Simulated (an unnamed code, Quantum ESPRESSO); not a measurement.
# Equation of state of rock salt GaN

How stiff is rock salt GaN under hydrostatic load? Each row scales the relaxed cell evenly and relaxes the atoms. The symmetry of the cell is held, so distortions that would lower it, which this phase may prefer, aren't tested. The phase is followed to these pressures whether or not it stays the stable one.

Calculated with the unnamed code, r2SCAN, PAW files of the set soft_1, cutoff 600 eV, Fermi–Dirac smearing 0.02 eV, k-mesh 11×11×11, no spin polarisation, no spin-orbit coupling.

Reference cell, relaxed at zero pressure with r2SCAN (Fm-3m): a = 2.9820 Å, b = 2.9820 Å, c = 2.9820 Å, α = 60.00°, β = 60.00°, γ = 60.00°.

```csv
atom,x,y,z
Ga,0.0000,0.0000,0.0000
N,0.5000,0.5000,0.5000
```

```csv
V (Å³/atom),V/V0,P (GPa),E − E0 (meV/atom)
8.8128,0.9400,17.324,28.7
9.0003,0.9600,10.898,12.3
9.1878,0.9800,5.145,3.0
9.7503,1.0400,−8.737,10.6
9.9378,1.0600,−12.424,23.0
```

V0 = 9.3753 Å³ an atom, where the residual pressure P0 is −0.004 GPa. **Question.** Fit the Birch–Murnaghan law and give the pressure and the energy at V = 9.5628 Å³ an atom, a row left out above.

With the Eulerian strain f = ½[(V0/V)^(2/3) − 1] and F = (P − P0)/[3f(1 + 2f)^(5/2)], the third-order law is the line F = B0 + (3/2) B0 (B′ − 4) f.

| f | F (GPa) |
| --- | --- |
| 0.02106 | 247.44 |
| 0.01379 | 246.13 |
| 0.00678 | 244.78 |
| −0.01290 | 240.83 |
| −0.01905 | 239.49 |

A straight line through the 5 rows: the means are 0.001936 for f and 243.73 for F, Σ(Δx)² = 0.00119 and ΣΔxΔy = 0.2365, so the slope is 0.2365/0.00119 = 198.69 and the intercept 243.73 − (198.69)(0.001936) = 243.35.

Hence B0 = 243.3 GPa and B′ = 4 + (198.7)/(1.5 × 243.3) = 4.54. For the withheld volume f = −0.00656, F = 242.05 GPa and P = −4.61 GPa. The run itself gives −4.61 GPa, so the estimate misses by 0.00 GPa, a rounding's worth.

Integrating the same law gives E − E0 = (9/2) B0 V0 f²[1 + (B′ − 4) f] + P0(V0 − V), with 1 GPa Å³ = 6.2415 meV: 2.8 meV an atom. The run itself gives 2.8 meV, so the estimate misses by 0.0 meV, a rounding's worth.

The same fit over all rows at other levels or in other programs gives B0 = 232 GPa with PBEsol (Quantum ESPRESSO, PseudoDojo), 233 GPa with PBEsol (Quantum ESPRESSO, GBRV) and 232 GPa with PBEsol (unnamed code).

Wall times in the study that this comes from, which may hold more runs than are used here (GaN, 2 atoms, k-mesh 11×11×11), on shared hosts:

| program | run | level | cutoff | hardware | runs | wall time |
| --- | --- | --- | --- | --- | --- | --- |
| unnamed code | cell relaxation | r2SCAN | 600 eV | 4 threads of Arm Neoverse V1 | 1 | 3.7 s |
| unnamed code | relaxation of atoms and bands | r2SCAN | 600 eV | 4 threads of Arm Neoverse V1 | 7 | 2.8 to 3.5 s each |
| unnamed code | cell relaxation | PBEsol | 600 eV | 8 threads of Arm Neoverse V1 | 1 | 2.4 s |
| unnamed code | relaxation of atoms and bands | PBEsol | 600 eV | 8 threads of Arm Neoverse V1 | 7 | 1.1 to 1.8 s each |

[Logs are printed without paths, hosts, clocks, repeated set-up lines and the standing remarks that a program may print on its own settings, such as how far it seeks lower states.]

[This study's Quantum ESPRESSO runs used version 7.5.]
